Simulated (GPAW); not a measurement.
**The basis that the transmission of cyclohexane-1,4-dithiol between two Ni chains needs**

Aim: T(E), conductance and thermopower of cyclohexane-1,4-dithiol between two Ni chains, and what cheaper settings cost in accuracy.

Program: GPAW 26.7.0. Level of theory: GPAW LCAO, PAW setups; Landauer transmission from Green's functions with principal layers (ASE), zero bias. Results are calculated unless marked as measured.

### 1. The starting structure

The cell holds 32 atoms: 14 Ni, 2 S, 10 H and 6 C. Cell: a = 12.163 Å, b = 12.155 Å, c = 37.835 Å, α = 90.0°, β = 90.0°, γ = 90.0°. Regions: left lead, 7 atoms (7 Ni); channel, 18 atoms (2 S, 10 H and 6 C); right lead, 7 atoms (7 Ni). Vacuum lies along a and b. The structure is stacked along c, and the current runs across the ab planes.

### 2. Double-zeta polarised basis

Localised orbitals split the wire into layers that couple to their neighbours alone, which is what the Green's function method needs; double zeta with polarisation is the usual level for numbers.

The input, run.py:

```python
import json
import numpy as np
from ase import Atoms
from ase.transport.calculators import TransportCalculator
from gpaw import GPAW, FermiDirac
from gpaw.lcao.tools import get_lcao_hamiltonian
from scipy.linalg import eigh

# The junction with lead layers at both ends, along the third cell vector
device = Atoms(
    ['Ni', 'Ni', 'Ni', 'Ni', 'Ni', 'Ni', 'Ni', 'S', 'H', 'C', 'H', 'H', 'C', 'H', 'H', 'C', 'C', 'H', 'H', 'C', 'H', 'H', 'C', 'H', 'S', 'Ni', 'Ni', 'Ni', 'Ni', 'Ni', 'Ni', 'Ni'],
    positions=[
        [6.08150, 6.07772, 1.08000],
        [6.08150, 6.07772, 3.24000],
        [6.08150, 6.07772, 5.40000],
        [6.08150, 6.07772, 7.56000],
        [6.08150, 6.07772, 9.72000],
        [6.08150, 6.07772, 11.88000],
        [6.08150, 6.07772, 14.04000],
        [6.22862, 7.58623, 15.67574],
        [8.61164, 7.76499, 17.42057],
        [6.44052, 7.82449, 17.47171],
        [7.85848, 6.18529, 17.65385],
        [6.43398, 8.90544, 17.65555],
        [7.78513, 7.24736, 17.92298],
        [4.32584, 7.65142, 17.93922],
        [5.19429, 6.11470, 17.97613],
        [5.27413, 7.18080, 18.22689],
        [7.96451, 7.38229, 19.43740],
        [8.04438, 8.44852, 19.68794],
        [8.91299, 6.91182, 19.72488],
        [5.45364, 7.31544, 19.74130],
        [5.38007, 8.37740, 20.01100],
        [6.80599, 5.65741, 20.01361],
        [6.79843, 6.73903, 20.19343],
        [4.62692, 6.79761, 20.24318],
        [7.01341, 6.99084, 21.98635],
        [6.08150, 6.07772, 23.79484],
        [6.08150, 6.07772, 25.95484],
        [6.08150, 6.07772, 28.11484],
        [6.08150, 6.07772, 30.27484],
        [6.08150, 6.07772, 32.43484],
        [6.08150, 6.07772, 34.59484],
        [6.08150, 6.07772, 36.75484]],
    cell=[[12.16299, 0.0, 0.0], [0.0, 12.15544, 0.0], [0.0, 0.0, 37.83484]],
    pbc=True,
    magmoms=[1.0, 1.0, 1.0, 1.0, 1.0, 1.0, 1.0, 0.0, 0.0, 0.0, 0.0, 0.0, 0.0, 0.0, 0.0, 0.0, 0.0, 0.0, 0.0, 0.0, 0.0, 0.0, 0.0, 0.0, 0.0, 1.0, 1.0, 1.0, 1.0, 1.0, 1.0, 1.0])

# One principal layer of the lead: the first 5 atoms of the device
lead = Atoms(
    ['Ni', 'Ni', 'Ni', 'Ni', 'Ni'],
    positions=[
        [6.08150, 6.07772, 1.08000],
        [6.08150, 6.07772, 3.24000],
        [6.08150, 6.07772, 5.40000],
        [6.08150, 6.07772, 7.56000],
        [6.08150, 6.07772, 9.72000]],
    cell=[[12.16299, 0.0, 0.0], [0.0, 12.15544, 0.0], [0.0, 0.0, 10.8]],
    pbc=True,
    magmoms=[1.0, 1.0, 1.0, 1.0, 1.0])

settings = dict(mode='lcao', basis='dzp', xc='PBE', h=0.18,
                occupations=FermiDirac(0.1), maxiter=250,
                mixer=dict(beta=0.05, nmaxold=8, weight=100.0),
                convergence=dict(density=0.0001))
energies = np.arange(-3, 3 + 1e-9, 0.075)
eta = 0.0001
n1, n2 = 1, 1
# k and -k transmit alike, so half of the mesh across the current serves
mesh = [(i, j) for i in range(n1) for j in range(n2) if (i, j) <= (-i % n1, -j % n2)]
weights = np.array([1 if (i, j) == (-i % n1, -j % n2) else 2 for i, j in mesh]) / (n1 * n2)

# [... helper functions left out ...]
fermi_lead = ground_state(lead, (1, 1, 11), 'lead.txt')
fermi_device = ground_state(device, (1, 1, 2), 'device.txt')
# [... loop over the mesh left out, but for ...]
        # Shift the lead onto the potential of the device's first layer
        shift = ((H[:, 0, 0] - H0[:, 0, 0]) / S0[0, 0]).real.mean()
# [...]
kT = 8.617333e-5 * 300
bias = [0.1, 0.2, 0.5, 1.0, 1.5, 2.0]
# [... integrals and printing left out ...]
```

Run with:

```bash
OMP_NUM_THREADS=1 OPENBLAS_NUM_THREADS=1 python run.py
```

The log of the run:

```text
basis functions: device 532, principal layer 135
Fermi level: lead -3.8929 eV, device -3.8974 eV; lead shifted by 0.0017 eV
largest coupling past the next layer 1.00e-05 eV, largest misfit of the first layer 0.118 eV
  E-E_F (eV)   T up        T down      channels up  channels down
    -3.000    1.1951e-02  1.0329e-01    1.0000    1.0000
    -2.925    1.8823e-01  6.6060e-02    3.0000    1.0000
    -2.850    1.3064e-01  4.5059e-02    3.0000    1.0000
    -2.775    9.2076e-02  3.2574e-02    3.0000    1.0000
    -2.700    7.3619e-02  2.4880e-02    3.0000    1.0000
    -2.625    6.3465e-02  2.0034e-02    3.0000    1.0000
    -2.550    5.8088e-02  1.6971e-02    3.0000    1.0000
    -2.475    5.6154e-02  1.5088e-02    3.0000    1.0000
    -2.400    5.5650e-02  1.4035e-02    3.0000    1.0000
    -2.325    5.3283e-02  1.3640e-02    3.0000    1.0000
    -2.250    4.7277e-02  1.3772e-02    3.0000    1.0000
    -2.175    3.8414e-02  1.4421e-02    3.0000    1.0000
    -2.100    2.8859e-02  1.5636e-02    4.0000    1.0000
    -2.025    3.0939e-02  1.7641e-02    4.0000    1.0000
    -1.950    3.0598e-02  2.1426e-02    4.0000    1.0000
    -1.875    2.7806e-02  5.3290e-02    4.0000    3.0000
[...]
2.475    9.5970e-04  8.0865e-04    3.0000    3.0000
     2.550    1.2363e-03  1.0222e-03    3.0000    3.0000
     2.625    1.6025e-03  1.2938e-03    3.0000    3.0000
     2.700    2.0830e-03  1.6446e-03    3.0000    3.0000
     2.775    2.7030e-03  2.0996e-03    3.0000    3.0000
     2.850    3.4871e-03  2.6876e-03    3.0000    3.0000
     2.925    4.4611e-03  3.4408e-03    3.0000    3.0000
     3.000    5.6549e-03  4.3949e-03    3.0000    3.0000
conductance at 300 K: 0.014987 G0 a cell; thermopower -56.18 uV/K
current from the zero-bias T(E) at 0.1 V: 0.1258 uA
current from the zero-bias T(E) at 0.2 V: 0.30246 uA
current from the zero-bias T(E) at 0.5 V: 1.1543 uA
current from the zero-bias T(E) at 1.0 V: 2.2873 uA
current from the zero-bias T(E) at 1.5 V: 4.8577 uA
current from the zero-bias T(E) at 2.0 V: 9.3146 uA
```

Elapsed: 22 min, on 1 thread of Arm Neoverse V1, shared host; peak memory 3.7 GiB.

Numbers from this step:

| Property | Result |
| --- | --- |
| conductance | 0.01499 G₀ |
| largest coupling past the next principal layer | 1.00e-5 eV |
| largest misfit of the first principal layer | 0.1177 eV |
| shift that aligns the lead | 0.001715 eV |
| basis functions of the junction | 532 |
| basis functions of a principal layer | 135 |
| transmission at the Fermi level, spin up | 2.93e-4 |
| lead channels, spin up | 1 |
| transmission at the Fermi level, spin down | 0.02032 |
| lead channels, spin down | 6 |

Each spin. The transmission, zone mean by energy, zero at the Fermi level:

```csv
energy (eV),"T, spin up","T, spin down"
-3.00,0.0120,0.103
-2.92,0.188,0.0661
-2.77,0.0921,0.0326
-2.55,0.0581,0.0170
-2.40,0.0556,0.0140
-2.17,0.0384,0.0144
-1.95,0.0306,0.0214
-1.73,0.0210,0.0397
-1.57,0.0236,0.0308
-1.35,0.0740,0.140
-1.12,0.144,0.318
-0.90,0.310,0.141
-0.75,0.421,0.0674
-0.53,8.2e-4,0.0581
-0.30,1.2e-4,0.0222
-0.07,2.7e-4,0.0261
0.00,2.9e-4,0.0203
0.07,3.0e-4,0.0579
0.30,2.9e-4,0.108
0.53,2.6e-4,0.0585
0.75,2.3e-4,2.3e-4
0.90,2.0e-4,2.1e-4
1.12,1.8e-4,1.7e-4
1.35,1.5e-4,1.5e-4
1.57,1.3e-4,1.3e-4
1.73,1.2e-4,1.2e-4
1.95,7.8e-5,1.0e-4
2.17,3.5e-4,2.6e-4
2.40,7.5e-4,6.4e-4
2.55,0.00124,0.00102
2.77,0.00270,0.00210
3.00,0.00565,0.00439
```

Crossings of the lead's bands, unfolded to its shortest repeat. Table of open channels, zone mean by energy, zero at the Fermi level:

```csv
energy (eV),"channels, spin up","channels, spin down"
-3.00,1,1
-2.85,3,1
-2.70,3,1
-2.55,3,1
-2.33,3,1
-2.17,3,1
-2.02,4,1
-1.88,4,3
-1.73,4,3
-1.57,4,3
-1.35,6,4
-1.20,6,4
-1.05,4,4
-0.90,4,4
-0.75,3,4
-0.60,1,4
-0.38,1,6
-0.23,1,6
-0.07,1,6
0.00,1,6
0.07,1,4
0.23,1,4
0.38,1,4
0.60,1,3
0.75,1,1
0.90,1,1
1.05,1,1
1.20,1,1
1.35,1,1
1.57,1,1
1.73,1,1
1.88,1,1
2.02,3,1
2.17,3,3
2.33,3,3
2.55,3,3
2.70,3,3
2.85,3,3
3.00,3,3
```

Not self-consistent under bias; the bias window is split evenly. Table of current through one cell, from the zero-bias transmission by bias:

```csv
bias (V),"current through one cell, from the zero-bias transmission (μA)"
0.100,0.126
0.200,0.302
0.500,1.15
1.000,2.29
1.500,4.86
2.000,9.31
```

Transmission of the three most open eigenchannels against energy, zero at the Fermi level:

```csv
energy (eV),channel 1 up,channel 2 up,channel 3 up,channel 1 down,channel 2 down,channel 3 down
-3.000,0.0120,3.8e-9,1.2e-10,0.103,1.2e-11,0
-2.475,0.0555,5.8e-4,8.4e-5,0.0151,1.3e-11,0
-2.025,0.0267,0.00405,1.9e-4,0.0176,1.5e-11,0
-1.500,0.0332,0.00688,1.1e-4,0.0339,0.00335,1.2e-6
-0.975,0.183,0.0416,7.5e-5,0.188,0.00893,7.0e-5
-0.525,8.2e-4,1.0e-12,1.0e-12,0.0502,0.00784,5.3e-6
0.000,2.9e-4,3.1e-12,0,0.0146,0.00564,5.3e-5
0.525,2.6e-4,2.9e-12,0,0.0578,6.6e-4,1.4e-6
0.975,1.9e-4,2.6e-12,0,2.0e-4,1.0e-11,0
1.500,1.4e-4,1.9e-12,0,1.4e-4,8.0e-12,0
2.025,1.6e-4,1.2e-5,1.9e-6,9.2e-5,0,0
2.475,8.0e-4,1.5e-4,1.5e-5,6.2e-4,1.7e-4,1.9e-5
3.000,0.00542,2.1e-4,2.6e-5,0.00411,2.6e-4,2.6e-5
```

Site moment by element, in μB:

```csv
element,atoms,mean,spread (r.m.s.),least,largest
Ni,14,1.21,0.02,1.19,1.26
S,2,0.14,0.01,0.13,0.15
H,10,0.00,0.00,0.00,0.00
C,6,0.00,0.00,0.00,0.01
```

The atoms farthest from the mean of their element:

```csv
atom,"x, y, z (Å)",site moment (μB)
Ni6,"6.08, 6.08, 11.88",1.26
Ni27,"6.08, 6.08, 25.95",1.25
Ni31,"6.08, 6.08, 34.59",1.19
Ni4,"6.08, 6.08, 7.56",1.20
Ni2,"6.08, 6.08, 3.24",1.20
Ni29,"6.08, 6.08, 30.27",1.20
Ni28,"6.08, 6.08, 28.11",1.20
S8,"6.23, 7.59, 15.68",0.15
```

Couplings past the next layer reach 1.0e-5 eV, small enough to drop; the matrix elements of the cell's first layer differ from the bulk lead's by up to 0.12 eV. That layer keeps its own values in the calculation, and only beyond it is the lead taken as perfect. The Fermi levels of lead and junction count from different zeros of potential, one for each periodic cell; with both set to zero, the small remaining shift is what aligns them. By hand: G = 0.01499 × 77.48 μS = 1.16 μS, a resistance of 861 kΩ; at 0.1 V a linear junction would pass 0.116 μA, and the integral over the bias window gives 0.126 μA.

### 3. Single-zeta polarised basis

One radial function a shell plus polarisation makes the matrices smaller; the question is what that costs.

Edit run.py of step 2 so:

```diff
@@ -61,3 +61,3 @@
 
-settings = dict(mode='lcao', basis='dzp', xc='PBE', h=0.18,
+settings = dict(mode='lcao', basis='szp(dzp)', xc='PBE', h=0.18,
                 occupations=FermiDirac(0.1), maxiter=250,
```

The log of the run:

```text
basis functions: device 322, principal layer 75
Fermi level: lead -3.5541 eV, device -3.6743 eV; lead shifted by -0.0277 eV
largest coupling past the next layer 1.01e-05 eV, largest misfit of the first layer 0.534 eV
  E-E_F (eV)   T up        T down      [channel counts left out]
    -3.000    2.4335e-02  3.6376e-03
    -2.925    1.2660e-02  3.5559e-03
    -2.850    1.2732e-02  3.5268e-03
    -2.775    1.6422e-02  3.5341e-03
    -2.700    2.0523e-02  3.5662e-03
    -2.625    2.3670e-02  3.6159e-03
    -2.550    2.4720e-02  3.6824e-03
    -2.475    2.2668e-02  3.7708e-03
    -2.400    1.9344e-02  3.8929e-03
    -2.325    1.6954e-02  4.0678e-03
    -2.250    1.4471e-02  4.3221e-03
    -2.175    1.0775e-02  4.6904e-03
    -2.100    1.0173e-02  5.2160e-03
    -2.025    7.4120e-03  5.9622e-03
    -1.950    6.5385e-03  7.1515e-03
    -1.875    6.1860e-03  1.3589e-02
[...]
2.475    1.7529e-03  1.4440e-03
     2.550    2.1824e-03  1.7698e-03
     2.625    2.7208e-03  2.1600e-03
     2.700    3.3937e-03  2.6201e-03
     2.775    4.2269e-03  3.1607e-03
     2.850    5.2409e-03  3.7986e-03
     2.925    6.4453e-03  4.5580e-03
     3.000    7.8321e-03  5.4675e-03
conductance at 300 K: 0.0031119 G0 a cell; thermopower -170.4 uV/K
current from the zero-bias T(E) at 0.1 V: 0.028977 uA
current from the zero-bias T(E) at 0.2 V: 0.088276 uA
current from the zero-bias T(E) at 0.5 V: 0.56913 uA
current from the zero-bias T(E) at 1.0 V: 1.3084 uA
current from the zero-bias T(E) at 1.5 V: 3.3266 uA
current from the zero-bias T(E) at 2.0 V: 7.6512 uA
```

Run time: 34 min. Hardware: 1 thread; peak memory 3.6 GiB.

This step gave:

| Item | Value |
| --- | --- |
| conductance | 0.003112 G₀ |
| largest coupling past the next principal layer | 1.01e-5 eV |
| largest misfit of the first principal layer | 0.5337 eV |
| shift that aligns the lead | -0.02770 eV |
| basis functions of the junction | 322 |
| basis functions of a principal layer | 75 |
| transmission at the Fermi level, spin up | 2.78e-5 |
| transmission at the Fermi level, spin down | 0.002918 |

Each spin. Transmission, zone mean against energy, zero at the Fermi level:

```csv
energy (eV),"T, spin up","T, spin down"
-3.0000,0.0243,0.00364
-2.7750,0.0164,0.00353
-2.4750,0.0227,0.00377
-2.2500,0.0145,0.00432
-2.0250,0.00741,0.00596
-1.7250,0.00917,0.0120
-1.5000,0.0476,0.170
-1.3500,0.0736,0.519
-1.2750,0.0908,0.425
-0.9750,0.280,0.0746
-0.7500,0.985,0.0263
-0.5250,2.0e-4,0.0233
-0.2250,6.7e-6,0.00404
0.0000,2.8e-5,0.00292
0.2250,3.7e-5,0.109
0.5250,3.9e-5,0.0599
0.7500,3.8e-5,6.8e-6
0.9750,3.6e-5,1.9e-5
1.2750,3.1e-5,2.0e-5
1.5000,1.0e-4,1.9e-5
1.7250,2.1e-4,2.1e-4
2.0250,4.8e-4,4.9e-4
2.2500,9.1e-4,8.0e-4
2.4750,0.00175,0.00144
2.7750,0.00423,0.00316
3.0000,0.00783,0.00547
```

Not self-consistent under bias; the bias window is split evenly. The current through one cell, from the zero-bias transmission by bias:

```csv
bias (V),"current through one cell, from the zero-bias transmission (μA)"
0.100,0.0290
0.200,0.0883
0.500,0.569
1.000,1.31
1.500,3.33
2.000,7.65
```

Transmission of the three most open eigenchannels against energy, zero at the Fermi level:

```csv
energy (eV),channel 1 up,channel 2 up,channel 3 up,channel 1 down,channel 2 down,channel 3 down
-3.0000,0.0237,6.0e-4,9.5e-7,0.00364,0,0
-2.7750,0.0147,0.00177,1.0e-6,0.00353,0,0
-2.4750,0.0197,0.00291,7.2e-6,0.00377,0,0
-2.2500,0.0119,0.00255,8.1e-6,0.00432,0,0
-2.0250,0.00651,9.0e-4,2.8e-6,0.00596,0,0
-1.7250,0.00688,0.00227,1.6e-5,0.0112,7.8e-4,4.3e-6
-1.5000,0.0435,0.00392,2.2e-4,0.166,0.00358,4.5e-5
-1.2750,0.0767,0.0140,1.3e-4,0.422,0.00356,9.9e-5
-0.9750,0.261,0.0183,4.8e-4,0.0713,0.00300,2.7e-4
-0.7500,0.983,0.00160,1.2e-8,0.0208,0.00497,5.2e-4
-0.5250,2.0e-4,0,0,0.0198,0.00347,8.3e-5
-0.2250,6.7e-6,0,0,0.00268,0.00123,1.2e-4
0.0000,2.8e-5,0,0,0.00162,0.00125,4.5e-5
0.2250,3.7e-5,0,0,0.108,0.00104,2.1e-4
0.5250,3.9e-5,0,0,0.0599,1.7e-5,3.2e-6
0.7500,3.8e-5,0,0,6.8e-6,0,0
0.9750,3.6e-5,0,0,1.9e-5,0,0
1.2750,3.1e-5,0,0,2.0e-5,0,0
1.5000,9.6e-5,6.6e-6,1.0e-7,1.9e-5,9.1e-12,0
1.7250,1.8e-4,3.4e-5,2.4e-7,1.8e-4,3.0e-5,2.0e-9
2.0250,3.7e-4,1.1e-4,6.1e-7,3.4e-4,1.5e-4,8.9e-8
2.2500,7.6e-4,1.5e-4,1.2e-6,5.8e-4,2.2e-4,3.6e-7
2.4750,0.00159,1.6e-4,2.2e-6,0.00120,2.4e-4,1.0e-6
2.7750,0.00406,1.6e-4,4.2e-6,0.00292,2.4e-4,3.0e-6
3.0000,0.00768,1.5e-4,6.0e-6,0.00525,2.1e-4,5.4e-6
```

Site moment by element, in μB:

```csv
element,atoms,mean,spread (r.m.s.),least,largest
Ni,14,1.34,0.02,1.32,1.38
S,2,0.11,0.01,0.10,0.12
H,10,0.00,0.00,0.00,0.00
C,6,0.00,0.00,0.00,0.00
```

The atoms farthest from the mean of their element:

```csv
atom,"x, y, z (Å)",site moment (μB)
Ni6,"6.08, 6.08, 11.88",1.38
Ni27,"6.08, 6.08, 25.95",1.38
Ni29,"6.08, 6.08, 30.27",1.32
Ni32,"6.08, 6.08, 36.75",1.32
Ni1,"6.08, 6.08, 1.08",1.32
Ni4,"6.08, 6.08, 7.56",1.32
Ni3,"6.08, 6.08, 5.40",1.32
Ni30,"6.08, 6.08, 32.43",1.32
```

The conductance, 0.00311 G₀, lies 79 % below that of the dzp run. The first layer now differs from the lead by 0.53 eV after a shift of -0.028 eV, a far poorer match of lead and junction than at the start, whatever the conductance shows.

### 4. Minimal basis

One function for each valence shell of the setup, as for a first survey of a large system.

Edit run.py of step 3 so:

```diff
@@ -61,3 +61,3 @@
 
-settings = dict(mode='lcao', basis='szp(dzp)', xc='PBE', h=0.18,
+settings = dict(mode='lcao', basis='sz(dzp)', xc='PBE', h=0.18,
                 occupations=FermiDirac(0.1), maxiter=250,
```

The log of the run:

```text
basis functions: device 210, principal layer 60
Fermi level: lead -3.6186 eV, device -3.7540 eV; lead shifted by -0.0248 eV
largest coupling past the next layer 1.02e-05 eV, largest misfit of the first layer 0.562 eV
  E-E_F (eV)   T up        T down      [channel counts left out]
    -3.000    6.2345e-03  1.8632e-03
    -2.925    8.1606e-03  1.8484e-03
    -2.850    1.2967e-02  1.8395e-03
[...]
2.925    1.2572e-03  1.0019e-03
     3.000    1.4837e-03  1.1893e-03
conductance at 300 K: 0.0015901 G0 a cell; thermopower -89.72 uV/K
current from the zero-bias T(E) at 0.1 V: 0.013549 uA
current from the zero-bias T(E) at 0.2 V: 0.03601 uA
current from the zero-bias T(E) at 0.5 V: 0.26595 uA
current from the zero-bias T(E) at 1.0 V: 0.7396 uA
current from the zero-bias T(E) at 1.5 V: 1.9533 uA
current from the zero-bias T(E) at 2.0 V: 5.8215 uA
```

Wall time 30 min (1 thread); peak memory 3.5 GiB.

This step gave:

| Property | Result |
| --- | --- |
| conductance | 0.001590 G₀ |
| largest coupling past the next principal layer | 1.02e-5 eV |
| largest misfit of the first principal layer | 0.5618 eV |
| shift that aligns the lead | -0.02484 eV |
| basis functions of the junction | 210 |
| basis functions of a principal layer | 60 |
| transmission at the Fermi level, spin up | 7.59e-5 |
| transmission at the Fermi level, spin down | 0.002332 |

The conductance, 0.00159 G₀, lies a factor of 9.4 below that of the dzp run. The first layer now differs from the lead by 0.56 eV after a shift of -0.025 eV, a far poorer match of lead and junction than at the start, whatever the conductance shows.

(Part 1 of 2 ends here.)

[Logs are printed without paths, hosts, clocks, repeated set-up lines and the standing remarks that a program may print on its own settings, such as how far it seeks lower states.]

[Hosts, paths, dates, database ids (printed as entryN), source tags and the programs' standing remarks are cut or masked in the printed files.]
